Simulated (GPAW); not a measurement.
# Calculated records

```cif
data_al5si
_symmetry_space_group_name_H-M 'P 1'
_symmetry_Int_Tables_number 1
_cell_length_a 4.0500
_cell_length_b 2.8638
_cell_length_c 24.1636
_cell_angle_alpha 90.000
_cell_angle_beta 90.000
_cell_angle_gamma 90.000
_cell_volume 280.26
loop_
_atom_site_label
_atom_site_type_symbol
_atom_site_fract_x
_atom_site_fract_y
_atom_site_fract_z
_atom_site_occupancy
Al1 Al 0.00000 0.00000 0.33108 1
Al2 Al 0.50000 0.50000 0.39034 1
Al3 Al 0.00000 0.00000 0.44959 1
Al4 Al 0.50000 0.50000 0.50907 1
Al5 Al 0.00000 0.00000 0.56656 1
Si6 Si 0.00000 0.00000 0.67006 1
_calc_subject 'Si/Al(110) in an electric field'
_calc_method 'GPAW, PAW setups; slab in vacuum (and 2 further levels or steps)'
_calc_program 'GPAW 26.7.0'
_calc_settings_of_one_run 'mode pw, cutoff 400 eV, PBE, k mesh (8, 11), fermi-dirac smearing, smearing width 0.1 eV, nbands 200, dipole on, probe 5.8 Å'
_calc_cost '10 runs, 22 min in all on 1 thread of Arm Neoverse V1, shared host (the runs of this entry)'
_calc_notes 'The in-plane lattice was kept as typed, which isn’t the functional’s own and leaves some strain; spin-orbit coupling and temperature are left out.'
_calc_work_function_upper_and_lower_face '4.894 and 4.093 eV'
_calc_dipole_along_the_normal '-0.0513 e Å'
_calc_induced_dipole_per_field '0.713 e Å per V/Å'
_calc_out_of_plane_polarisability_per_area_alpha_eps_0_a '11.1 Å'
```

[Logs are printed without paths, hosts, clocks, repeated set-up lines and the standing remarks that a program may print on its own settings, such as how far it seeks lower states.]

[Hosts, paths, dates, database ids (printed as entryN), source tags and the programs' standing remarks are cut or masked in the printed files.]
